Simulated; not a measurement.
## Decaying states in the gap of LiMgGaN2

A new crystal, LiMgGaN2: structure, gap and complex bands. It is built by putting Ga for B in the LiMgBN2 structure of space group I-4m2, with the volume rescaled by atomic radii. The parent structure comes from the Materials Project.

Method: PBE DFT, plane waves, PAW files, in the first sound run; inputs show where later runs differ.

This is a report of a sequence of runs, with most program output left out.

The structure was built from a prototype and need not be the compound's stable phase.

## 1. Starting point

Symmetry: I-4m2, No. 119, tetragonal system. The conventional cell has a = 3.987 Å, b = 3.987 Å, c = 9.278 Å, α = 90.00°, β = 90.00°, γ = 90.00°. Nearest to Li lie 4 N at 2.19 Å. Nearest to Mg lie 4 N at 2.19 Å. Ga has 2 N at 1.40 Å nearest. N has 1 Ga at 1.40 Å and 2 Li at 2.19 Å and 2 Mg at 2.19 Å nearest. It derives from LiMgBN2. Ga for B in the LiMgBN2 structure of space group I-4m2. Farther neighbours and most contacts between anions are not listed.

## 2. Cell and atoms at rest

The substituted atoms don't fit the parent's cell, so cell and atoms relax together. A small smearing keeps the run stable in case the gap closes on the way.

input.yaml

```yaml
crystal:
  lattice:
    - [-1.9935800576, 1.9935800576, 4.6388024047]
    - [1.9935800576, -1.9935800576, 4.6388024047]
    - [1.9935800576, 1.9935800576, -4.6388024047]
  atoms:
    - { symbol: Li, position: [0.25, 0.75, 0.5] }
    - { symbol: Mg, position: [0.75, 0.25, 0.5] }
    - { symbol: Ga, position: [0.5, 0.5, 0.0] }
    - { symbol: "N", position: [0.6512635, 0.6512635, 0.0] }
    - { symbol: "N", position: [0.3487365, 0.3487365, 0.0] }
kpoints:
  mp_grid: { grid: [8, 8, 8] }
scf:
  occupations: { method: gaussian, width: 0.03 }
hamiltonian:
  xc: pbe
output:
  forces: true
  stress: true
relax:
  f_tol: 0.02
  max_steps: 60
  cell: {}
```

Launch:

```bash
> dft run input.yaml --threads 2 --pin off --max-ram 4096MiB --backend cpu --events-out ev --progress --plain --runs-dir out
```

It took 56 s on 2 threads of Arm Neoverse V2, shared host; peak memory 0.45 GiB.

Relaxation path:

| step | energy less that of the first step (eV) | largest force component (eV/Å) | pressure (GPa) | volume (Å³) |
| --- | --- | --- | --- | --- |
| 1 | 0.0000 | 26.6555 | 49.43 | 73.75 |
| 2 | -5.5914 | 8.2792 | 16.70 | 75.07 |
| 3 | -6.6542 | 3.3876 | 7.60 | 75.12 |
| 4 | -6.9282 | 0.8831 | 3.01 | 75.54 |
| 5 | -6.9580 | 0.1921 | 0.59 | 76.87 |
| 6 | -6.9591 | 0.0153 | 0.06 | 77.23 |
| 7 | -6.9590 | 0.0010 | 0.00 | 77.30 |
| 8* | -6.9850 | 0.0104 | 0.37 | 77.30 |
| 9 | -6.9865 | 0.0036 | 0.08 | 77.43 |
| 10 | -6.9865 | 0.0008 | 0.00 | 77.49 |
| 11* | -6.9867 | 0.0007 | 0.00 | 77.49 |

Relaxation steps marked * repeat the geometry before them on a plane-wave basis chosen anew for their cell, so energy and pressure can jump there.

Forces are held to the 8 operations that the run works with; a distortion that breaks them can't arise in this run.

| cell as run | before | after | change |
| --- | --- | --- | --- |
| a (Å) | 5.428 | 5.935 | +9.3 % |
| b (Å) | 5.428 | 5.935 | +9.3 % |
| c (Å) | 5.428 | 5.935 | +9.3 % |
| α (°) | 136.91 | 142.34 | +4.0 % |
| β (°) | 136.91 | 142.34 | +4.0 % |
| γ (°) | 62.58 | 54.31 | -13.2 % |
| volume (Å³/atom) | 14.75 | 15.50 | +5.1 % |

The atoms that moved most (Å, as changes of fractional coordinates times the final cell):

| atom | dx | dy | dz | length |
| --- | --- | --- | --- | --- |
| N5 | 0.000 | 0.000 | -0.164 | 0.164 |
| N4 | 0.000 | 0.000 | 0.164 | 0.164 |

The relaxed structure:

```xyz
5
Lattice="-1.9154 1.9154 5.2804 1.9154 -1.9154 5.2804 1.9154 1.9154 -5.2804" Properties=species:S:1:pos:R:3 pbc="T T T"
Li    1.9154    0.0000    2.6402
Mg    0.0000    1.9154    2.6402
Ga    0.0000    0.0000    5.2804
N     0.0000    0.0000    7.0423
N     0.0000    0.0000    3.5185
```

This step gave:

* free energy: -6681.5843 eV
* Fermi energy: 4.586 eV
* pressure: 3.65e-4 GPa

The largest force component on a free atom ends at 6.9e-4 eV/Å.

## 3. The bulk crystal and its band edges

The energy window and the wavevectors of the next steps follow from the band edges, so these are searched first, off the mesh as well.

input.yaml

```yaml
crystal:
  lattice:
    - [-1.9153598636, 1.9153598636, 5.2804224404]
    - [1.9153598636, -1.9153598636, 5.2804224404]
    - [1.9153598636, 1.9153598636, -5.2804224404]
  atoms:
    - { symbol: Li, position: [0.25, 0.75, 0.5] }
    - { symbol: Mg, position: [0.75, 0.25, 0.5] }
    - { symbol: Ga, position: [0.5, 0.5, 0.0] }
    - { symbol: "N", position: [0.6668347991, 0.6668347991, 0.0] }
    - { symbol: "N", position: [0.3331652009, 0.3331652009, 0.0] }
kpoints:
  mp_grid: { grid: [8, 8, 8] }
  band_path: { path: [VBM, CBM], npoints: 30 }
scf:
  occupations: { method: fixed }
hamiltonian:
  xc: pbe
output:
  eigenvalues: true
  write_potential: true
  write_density: true
  volumetric_format: npy
  elf: true
```

The job ended after 12 s (2 threads; peak memory 0.41 GiB; 23 s of CPU time).

This step gave:

| Item | Value |
| --- | --- |
| free energy | -6681.5844 eV |
| Fermi energy | 3.990 eV |
| gap on the k-mesh | 1.191 eV |
| gap on path | 1.191 eV, by band count; negative where bands overlap |
| direct gap on path | 1.939 eV |
| edge places on path | 0, 2.395 1/A along the path |

The electronic bands at the labelled points (eV, zero at the Fermi level (highest filled level under fixed occupations); v1 is the highest filled band, c1 the lowest empty one):

| point | v4 | v3 | v2 | v1 | c1 | c2 | c3 | c4 |
| --- | --- | --- | --- | --- | --- | --- | --- | --- |
| VBM | -1.95 | -1.95 | 0.00 | 0.00 | 3.06 | 4.63 | 5.53 | 6.40 |
| halfway | -2.38 | -2.27 | -1.18 | -0.98 | 3.81 | 3.81 | 4.54 | 4.63 |
| CBM | -1.44 | -1.44 | -0.75 | -0.75 | 1.19 | 5.34 | 6.70 | 6.70 |

Electrostatic potential energy in the ab plane of the cell as run, not the conventional one, at fractional z = 0.000, with atoms of Ga and N within 0.2 Å of it. With pseudopotentials it is smooth inside the atoms' cores, unlike the true potential.

Ten even steps from '0' (-48 eV) to '9' (8 eV), each cell a mean:
```
9999999999999999
9999999999999999
9999999998999999
9999999983379999
9999887882017999
9999865564003999
9999965556423899
9999975555688999
9997566555589999
9996004655579999
9998200676689999
9999720599889999
9999986799999999
9999999999999999
9999999999999999
9999999999999999
```
Columns run along a (5.9 Å; values clipped at the 3rd and 97th percentile), rows up along b (5.9 Å). Atoms in or near the plane, at fractional coordinates: Ga at (0.50, 0.50), N at (0.67, 0.67), N at (0.33, 0.33).

ELF in the ab plane of the cell as run, not the conventional one, at fractional z = 0.000, with atoms of Ga and N within 0.2 Å of it. It is the smooth field of the valence electrons, not physical close to the nuclei.

Ten even steps from '0' (0.01) to '9' (0.84), each cell a mean:
```
0000012332100000
0000135787520000
0001235899973100
0012334799897300
0123323487369720
1344322258438951
1566431015879972
1589852021589983
1599985100247873
1389647521234552
0169724853223331
0037976984333210
0013799996432100
0001368986421000
0000013555310000
0000001111100000
```
Columns run along a (5.9 Å), rows up along b (5.9 Å). Atoms in or near the plane, at fractional coordinates: Ga at (0.50, 0.50), N at (0.67, 0.67), N at (0.33, 0.33).

Valence density in the ab plane of the cell as run, not the conventional one, at fractional z = 0.000, with atoms of Ga and N within 0.2 Å of it. It is the smooth field of the valence electrons, not physical close to the nuclei.

Ten steps, logarithmic in the rise over the least value, from '_' (0 e/Å³) to '@' (35 e/Å³), each cell a mean:
```
________________________________
________________....____________
______________..::::::..________
______________..::====--..______
__________......::==++==--..____
__________..----::--==++==::____
______....::++##**----====::..__
____..::::::==@@@@**::::::::..__
____..--------**@@##--......____
____..--======--==++--..________
____..::==++==--::::....________
______..--====--::..____________
________..::----::..____________
__________........______________
________________________________
________________________________
```
Columns run along a (5.9 Å), rows up along b (5.9 Å). Atoms in or near the plane, at fractional coordinates: Ga at (0.50, 0.50), N at (0.67, 0.67), N at (0.33, 0.33).

The searched edges give 1.19 eV, as on the mesh.

## 4. Complex bands, plane (110), k-mesh 8×8×8

This step: PBE DFT, plane waves, PAW files; complex bands by layer matching along the plane's normal.

The same crystal is laid in a cell whose first two vectors span the (110) plane (indices of the standard conventional cell, whose axes can be ordered otherwise than in the bulk input). At fixed energy and wavevector in the plane the solver finds all kz, real and complex. A few wavevectors are listed, (0, 0), (-0.5, -0.5) and (0.5, 0) in units of the plane's reciprocal vectors; the slowest state needn't be among them.

input.yaml

```yaml
crystal:
  lattice:
    - [5.934649776, 0.0, 0.0]
    - [3.461982612, 4.820243184, 0.0]
    - [1.236333582, -2.410121592, 2.708727896]
  atoms:
    - { symbol: Li, position: [0.75, 0.75, 0.5] }
    - { symbol: Mg, position: [0.25, 0.25, 0.5] }
    - { symbol: Ga, position: [0.5, 0.5, 0.0] }
    - { symbol: "N", position: [0.6668347991, 0.6668347991, 0.0] }
    - { symbol: "N", position: [0.3331652009, 0.3331652009, 0.0] }
kpoints:
  mp_grid: { grid: [8, 8, 8] }
scf:
  occupations: { method: fixed }
hamiltonian:
  xc: pbe
output:
  eigenvalues: true
  transmission:
    leads: [[0, 0]]
    kpoints: [[0.0, 0.0], [-0.5, -0.5], [0.5, 0.0]]
    e_range: [-1.0, 2.19]
    de: 0.08
```

Elapsed: 43 s, on 2 threads; peak memory 0.67 GiB.

This step gave:

```
free energy                                               : -6681.5843 eV
level to which the leads are filled                       : 0.5957 eV from the Fermi level
decay constant at the filling level, zone centre          : 0.1846 Å⁻¹
decay constant at the filling level, slowest listed point : 0.1846 Å⁻¹
```

K parallel (0, 0); values up to 1.5 1/Å, a degenerate pair printed once or twice; energies at which all values exceed this have no row. Im kz of the slowest decaying states against energy, zero at the highest filled level on the SCF mesh:

| energy (eV) | decay 1 (Å⁻¹) | decay 2 (Å⁻¹) | decay 3 (Å⁻¹) | decay 4 (Å⁻¹) |
| --- | --- | --- | --- | --- |
| -1.00 | 0.111 | 0.403 | 0.438 | 0.637 |
| -0.76 | 0.321 | 0.543 | 0.631 | 1.12 |
| -0.52 | 0.138 | 0.322 | 0.618 | 0.623 |
| -0.36 | 0.169 | 0.276 | 0.401 | 0.617 |
| -0.12 | 0.193 | 0.422 | 0.487 | 0.606 |
| -0.04 | 0.198 | 0.455 | 0.511 | 0.602 |
| 0.12 | 0.202 | 0.510 | 0.553 | 0.593 |
| 0.36 | 0.199 | 0.573 | 0.579 | 0.607 |
| 0.60 | 0.185 | 0.562 | 0.621 | 0.654 |
| 0.76 | 0.167 | 0.550 | 0.646 | 0.683 |
| 1.00 | 0.120 | 0.530 | 0.677 | 0.723 |
| 1.24 | 0.507 | 0.700 | 0.762 | 0.808 |
| 1.48 | 0.481 | 0.717 | 0.787 | 0.801 |
| 1.64 | 0.462 | 0.726 | 0.775 | 0.828 |
| 1.88 | 0.429 | 0.735 | 0.757 | 0.869 |
| 2.12 | 0.390 | 0.740 | 0.742 | 0.875 |

K parallel (0, 0). Table of Re kz of states that move upwards by energy, zero at the highest filled level on the SCF mesh:

| energy (eV) | channel 1 (Å⁻¹) | channel 2 (Å⁻¹) | channel 3 (Å⁻¹) |
| --- | --- | --- | --- |
| -1.00 | -0.183 | - | - |
| -0.84 | -0.101 | - | - |
| -0.68 | 0.400 | - | - |
| -0.52 | -0.890 | 0.601 | - |
| -0.44 | - | - | - |
| -0.28 | - | - | - |
| -0.12 | - | - | - |
| -0.04 | - | - | - |
| 0.04 | - | - | - |
| 0.20 | - | - | - |
| 0.36 | - | - | - |
| 0.52 | - | - | - |
| 0.60 | - | - | - |
| 0.76 | - | - | - |
| 0.92 | - | - | - |
| 1.08 | - | - | - |
| 1.24 | 0.0651 | - | - |
| 1.40 | 0.141 | - | - |
| 1.56 | 0.196 | - | - |
| 1.64 | 0.222 | - | - |
| 1.80 | 0.272 | - | - |
| 1.96 | 0.322 | - | - |
| 2.12 | 0.376 | - | - |

K parallel (-0.5, -0.5); values up to 1.5 1/Å, a degenerate pair printed once or twice; energies at which all values exceed this have no row. Table of Im kz of the slowest decaying states by energy, zero at the highest filled level on the SCF mesh:

| energy (eV) | decay 1 (Å⁻¹) | decay 2 (Å⁻¹) | decay 3 (Å⁻¹) | decay 4 (Å⁻¹) |
| --- | --- | --- | --- | --- |
| -1.00 | 0.434 | 0.560 | 0.634 | 0.868 |
| -0.84 | 0.460 | 0.489 | 0.592 | 0.654 |
| -0.76 | 0.412 | 0.470 | 0.606 | 0.652 |
| -0.60 | 0.147 | 0.486 | 0.632 | 0.646 |
| -0.52 | 0.492 | 0.642 | 0.644 | 0.877 |
| -0.36 | 0.501 | 0.633 | 0.666 | 0.880 |
| -0.28 | 0.505 | 0.629 | 0.676 | 0.881 |
| -0.12 | 0.510 | 0.620 | 0.696 | 0.884 |
| -0.04 | 0.511 | 0.616 | 0.705 | 0.885 |
| 0.12 | 0.163 | 0.314 | 0.514 | 0.606 |
| 0.28 | 0.239 | 0.457 | 0.514 | 0.597 |
| 0.36 | 0.265 | 0.507 | 0.513 | 0.592 |
| 0.52 | 0.306 | 0.510 | 0.582 | 0.587 |
| 0.60 | 0.323 | 0.508 | 0.576 | 0.620 |
| 0.76 | 0.350 | 0.501 | 0.566 | 0.676 |
| 0.84 | 0.361 | 0.497 | 0.560 | 0.700 |
| 1.00 | 0.379 | 0.487 | 0.549 | 0.742 |
| 1.16 | 0.392 | 0.475 | 0.537 | 0.777 |
| 1.24 | 0.398 | 0.468 | 0.531 | 0.792 |
| 1.40 | 0.407 | 0.452 | 0.518 | 0.815 |
| 1.48 | 0.410 | 0.443 | 0.512 | 0.819 |
| 1.64 | 0.415 | 0.423 | 0.498 | 0.827 |
| 1.72 | 0.412 | 0.417 | 0.491 | 0.828 |
| 1.88 | 0.387 | 0.419 | 0.476 | 0.814 |
| 1.96 | 0.373 | 0.419 | 0.468 | 0.792 |
| 2.12 | 0.340 | 0.418 | 0.451 | 0.748 |

K parallel (0.5, 0); values up to 1.5 1/Å, a degenerate pair printed once or twice; energies at which all values exceed this have no row. Im kz of the slowest decaying states against energy, zero at the highest filled level on the SCF mesh:

| energy (eV) | decay 1 (Å⁻¹) | decay 2 (Å⁻¹) | decay 3 (Å⁻¹) | decay 4 (Å⁻¹) |
| --- | --- | --- | --- | --- |
| -1.00 | 0.299 | 0.303 | 1.34 | 1.41 |
| -0.84 | 0.246 | 0.309 | 0.335 | 1.33 |
| -0.76 | 0.208 | 0.307 | 0.389 | 1.34 |
| -0.60 | 0.233 | 0.473 | 1.31 | 1.46 |
| -0.52 | 0.268 | 0.505 | 1.29 | 1.45 |
| -0.36 | 0.397 | 0.557 | 1.26 | 1.45 |
| -0.28 | 0.439 | 0.578 | 1.24 | 1.44 |
| -0.12 | 0.510 | 0.609 | 1.21 | 1.44 |
| -0.04 | 0.543 | 0.619 | 1.19 | 1.43 |
| 0.12 | 0.604 | 0.628 | 1.15 | 1.43 |
| 0.28 | 0.624 | 0.660 | 1.12 | 1.42 |
| 0.36 | 0.619 | 0.624 | 0.744 | 1.10 |
| 0.52 | 0.585 | 0.603 | 0.862 | 1.08 |
| 0.60 | 0.576 | 0.595 | 0.900 | 1.07 |
| 0.76 | 0.565 | 0.577 | 0.953 | 1.07 |
| 0.84 | 0.560 | 0.569 | 0.972 | 1.06 |
| 1.00 | 0.551 | 0.552 | 0.997 | 1.06 |
| 1.16 | 0.533 | 0.543 | 1.01 | 1.06 |
| 1.24 | 0.524 | 0.538 | 1.01 | 1.06 |
| 1.40 | 0.504 | 0.527 | 1.01 | 1.07 |
| 1.48 | 0.494 | 0.521 | 1.01 | 1.07 |
| 1.64 | 0.472 | 0.507 | 0.993 | 1.08 |
| 1.72 | 0.460 | 0.499 | 0.985 | 1.08 |
| 1.88 | 0.433 | 0.481 | 0.965 | 1.09 |
| 1.96 | 0.418 | 0.471 | 0.954 | 1.10 |
| 2.12 | 0.383 | 0.448 | 0.931 | 1.10 |

At the listed wavevectors the last open channel is at -0.04 eV and the next at +1.24 eV on the grid. At +0.60 eV, the grid energy nearest the filling level (the middle of the gap on the SCF mesh), the slowest state at the listed wavevectors decays with κ = 0.185 Å⁻¹, its amplitude falling by e over 5.4 Å. Through 1 nm of this crystal that state's transmission falls by exp(−2 × 0.185 Å⁻¹ × 10 Å) = 0.025.

## 5. Complex bands, plane (100), k-mesh 12×12×12

The same for the (100) plane, at (0, 0) and (0.5, 0), to see how the decay depends on direction.

input.yaml

```yaml
crystal:
  lattice:
    - [3.830719727, 0.0, 0.0]
    - [0.0, 10.560844881, 0.0]
    - [1.915359864, 5.28042244, 1.915359864]
  atoms:
    - { symbol: Li, position: [0.5, 0.75, 0.0] }
    - { symbol: Mg, position: [0.5, 0.25, 0.0] }
    - { symbol: Ga, position: [0.0, 0.5, 0.0] }
    - { symbol: "N", position: [0.0, 0.6668347991, 0.0] }
    - { symbol: "N", position: [0.0, 0.3331652009, 0.0] }
kpoints:
  mp_grid: { grid: [12, 12, 12] }
scf:
  occupations: { method: fixed }
hamiltonian:
  xc: pbe
output:
  eigenvalues: true
  transmission:
    leads: [[0, 0]]
    kpoints: [[0.0, 0.0], [0.5, 0.0]]
    e_range: [-1.0, 2.19]
    de: 0.06
```

Elapsed: 1.7 min, on 2 threads; peak memory 1.1 GiB; 3.4 min of CPU time.

This step gave:

```
decay constant at the filling level, zone centre          : 0.1797 Å⁻¹
decay constant at the filling level, slowest listed point : 0.1797 Å⁻¹
```

K parallel (0, 0); values up to 1.5 1/Å, a degenerate pair printed once or twice; energies at which all values exceed this have no row. Im kz of the slowest decaying states against energy, zero at the highest filled level on the SCF mesh:

| energy (eV) | decay 1 (Å⁻¹) | decay 2 (Å⁻¹) | decay 3 (Å⁻¹) | decay 4 (Å⁻¹) |
| --- | --- | --- | --- | --- |
| -1.000 | 0.155 | 0.337 | 0.676 | 0.698 |
| -0.820 | 0.0790 | 0.267 | 0.660 | 0.673 |
| -0.580 | 0.114 | 0.446 | 0.563 | 0.640 |
| -0.400 | 0.153 | 0.513 | 0.624 | 0.642 |
| -0.220 | 0.176 | 0.560 | 0.609 | 0.692 |
| 0.020 | 0.0674 | 0.160 | 0.192 | 0.589 |
| 0.200 | 0.196 | 0.196 | 0.536 | 0.572 |
| 0.380 | 0.194 | 0.257 | 0.555 | 0.656 |
| 0.620 | 0.180 | 0.308 | 0.531 | 0.680 |
| 0.800 | 0.159 | 0.334 | 0.511 | 0.694 |
| 0.980 | 0.124 | 0.354 | 0.489 | 0.707 |
| 1.220 | 0.373 | 0.456 | 0.720 | 0.720 |
| 1.400 | 0.383 | 0.429 | 0.716 | 0.728 |
| 1.580 | 0.390 | 0.398 | 0.711 | 0.735 |
| 1.820 | 0.349 | 0.396 | 0.704 | 0.742 |
| 2.000 | 0.305 | 0.397 | 0.697 | 0.746 |

K parallel (0, 0). Table of Re kz of states that move upwards by energy, zero at the highest filled level on the SCF mesh:

| energy (eV) | channel 1 (Å⁻¹) | channel 2 (Å⁻¹) | channel 3 (Å⁻¹) | channel 4 (Å⁻¹) |
| --- | --- | --- | --- | --- |
| -1.000 | -0.203 | 0.275 | - | - |
| -0.820 | -0.0836 | 0.931 | - | - |
| -0.580 | 0.819 | 1.18 | - | - |
| -0.400 | 0.969 | 1.30 | - | - |
| -0.220 | 1.14 | 1.40 | - | - |
| 0.020 | - | - | - | - |
| 0.200 | - | - | - | - |
| 0.380 | - | - | - | - |
| 0.620 | - | - | - | - |
| 0.800 | - | - | - | - |
| 0.980 | - | - | - | - |
| 1.220 | 0.0498 | - | - | - |
| 1.400 | 0.141 | - | - | - |
| 1.580 | 0.203 | - | - | - |
| 1.820 | 0.276 | - | - | - |
| 2.000 | 0.328 | - | - | - |

K parallel (0.5, 0); values up to 1.5 1/Å, a degenerate pair printed once or twice; energies at which all values exceed this have no row. Table of Im kz of the slowest decaying states by energy, zero at the highest filled level on the SCF mesh:

| energy (eV) | decay 1 (Å⁻¹) | decay 2 (Å⁻¹) | decay 3 (Å⁻¹) | decay 4 (Å⁻¹) |
| --- | --- | --- | --- | --- |
| -1.00 | 0.229 | 0.435 | 0.617 | 1.32 |
| -0.88 | 0.270 | 0.397 | 0.618 | 1.30 |
| -0.76 | 0.0974 | 0.303 | 0.338 | 0.618 |
| -0.64 | 0.0967 | 0.222 | 0.330 | 0.617 |
| -0.52 | 0.352 | 0.616 | 1.26 | 1.40 |
| -0.34 | 0.295 | 0.377 | 0.613 | 1.23 |
| -0.22 | 0.385 | 0.389 | 0.611 | 1.22 |
| -0.10 | 0.399 | 0.450 | 0.608 | 1.20 |
| 0.02 | 0.407 | 0.504 | 0.604 | 1.18 |
| 0.14 | 0.414 | 0.551 | 0.599 | 1.17 |
| 0.26 | 0.420 | 0.594 | 0.594 | 1.14 |
| 0.38 | 0.424 | 0.589 | 0.635 | 1.12 |
| 0.50 | 0.428 | 0.582 | 0.678 | 1.08 |
| 0.68 | 0.431 | 0.572 | 0.757 | 0.970 |
| 0.80 | 0.432 | 0.564 | 0.800 | 0.855 |
| 0.92 | 0.432 | 0.555 | 0.727 | 0.901 |
| 1.04 | 0.431 | 0.546 | 0.700 | 0.922 |
| 1.16 | 0.429 | 0.536 | 0.683 | 0.936 |
| 1.28 | 0.426 | 0.526 | 0.672 | 0.946 |
| 1.40 | 0.422 | 0.515 | 0.663 | 0.953 |
| 1.52 | 0.415 | 0.503 | 0.656 | 0.958 |
| 1.70 | 0.403 | 0.484 | 0.645 | 0.964 |
| 1.82 | 0.392 | 0.469 | 0.639 | 0.962 |
| 1.94 | 0.378 | 0.454 | 0.632 | 0.946 |
| 2.06 | 0.361 | 0.438 | 0.625 | 0.931 |
| 2.18 | 0.339 | 0.420 | 0.618 | 0.917 |

At the listed wavevectors the last open channel is at -0.04 eV and the next at +1.22 eV on the grid. At +0.62 eV, the grid energy nearest the filling level (the middle of the gap on the SCF mesh), the slowest state at the listed wavevectors decays with κ = 0.180 Å⁻¹, its amplitude falling by e over 5.6 Å; the first such run, plane (110), gave 0.185 Å⁻¹.

## 6. Band edges at another level

This step: PBEsol DFT, plane waves, PAW files.

The edges again with PBEsol, at the same atoms.

input.yaml

```yaml
crystal:
  lattice:
    - [-1.9153598636, 1.9153598636, 5.2804224404]
    - [1.9153598636, -1.9153598636, 5.2804224404]
    - [1.9153598636, 1.9153598636, -5.2804224404]
  atoms:
    - { symbol: Li, position: [0.25, 0.75, 0.5] }
    - { symbol: Mg, position: [0.75, 0.25, 0.5] }
    - { symbol: Ga, position: [0.5, 0.5, 0.0] }
    - { symbol: "N", position: [0.6668347991, 0.6668347991, 0.0] }
    - { symbol: "N", position: [0.3331652009, 0.3331652009, 0.0] }
kpoints:
  mp_grid: { grid: [8, 8, 8] }
  band_path: { path: [VBM, CBM], npoints: 30 }
scf:
  occupations: { method: fixed }
hamiltonian:
  xc: pbesol
output:
  eigenvalues: true
```

Elapsed: 9.6 s, on 2 threads; peak memory 0.4 GiB; 19 s of CPU time.

Numbers from this step:

```
free energy        : -6617.4152 eV
Fermi energy       : 3.867 eV
gap on the k-mesh  : 1.115 eV
gap on path        : 1.115 eV, by band count; negative where bands overlap
direct gap on path : 1.871 eV
```

The electronic bands at the labelled points (eV, zero at the Fermi level (highest filled level under fixed occupations); v1 is the highest filled band, c1 the lowest empty one):

| point | v4 | v3 | v2 | v1 | c1 | c2 | c3 | c4 |
| --- | --- | --- | --- | --- | --- | --- | --- | --- |
| VBM | -1.97 | -1.97 | 0.00 | 0.00 | 3.00 | 4.54 | 5.41 | 6.37 |
| halfway | -2.41 | -2.31 | -1.19 | -1.00 | 3.77 | 3.78 | 4.39 | 4.57 |
| CBM | -1.46 | -1.46 | -0.76 | -0.76 | 1.12 | 5.21 | 6.68 | 6.68 |

The searched edges give 1.12 eV, as on the mesh.

For the gap on the k-mesh, step 3 gave 1.19 eV; this run, with PBEsol, gives 1.12 eV.

(Continued in part 2 of 2.)

[Logs are printed without paths, hosts, clocks, repeated set-up lines and the standing remarks that a program may print on its own settings, such as how far it seeks lower states.]

[Hosts, paths, dates, database ids (printed as entryN), source tags and the programs' standing remarks are cut or masked in the printed files.]

[New means built here by substitution; the compound itself may be known and measured.]
